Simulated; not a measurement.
Records of electronic-structure calculations.

```xyz
3
Lattice="4.519 0.000 0.000 -2.260 3.914 0.000 0.000 0.000 3.279" Properties=species:S:1:pos:R:3 pbc="T T T" subject="Is ScZnSn in the AlB2 type a stable metal?" method="DFT PBEsol, scalar-relativistic, plane waves, PAW; PAW set soft_1" program="unnamed code" settings_of_one_run="cutoff 420 eV, 6×6×6 k-mesh, Methfessel-Paxton occupations, smearing width 0.2 eV, 3×3×2 q-mesh, PAW set soft 1" cost="7 runs, 4.8 min in all on 4 threads of Arm Neoverse V2, shared host (the runs of this entry)" notes="The structure was built from a prototype and need not be the compound’s stable phase. The program’s warnings: eigensolver not converged and vibrations at or below zero. The structure is a hand-built model. The structure was built by hand as an ordered model, and its stability against other phases was not tested." phonon_run_of_the_rows_without_a_label_of_their_own="PBEsol, q 3×3×2, k 6×6×6" softest_mode_on_the_q_mesh="-80.4 cm⁻¹ at q = (0, 0, 0.5)" highest_frequency_solved_or_plainly_interpolated="241 cm⁻¹"
Sc    0.000    0.000    0.000
Sn    0.000    2.609    1.640
Zn    2.260    1.305    1.640
```

[Logs are printed without paths, hosts, clocks, repeated set-up lines and the standing remarks that a program may print on its own settings, such as how far it seeks lower states.]

[Hosts, paths, dates, database ids (printed as entryN), source tags and the programs' standing remarks are cut or masked in the printed files.]
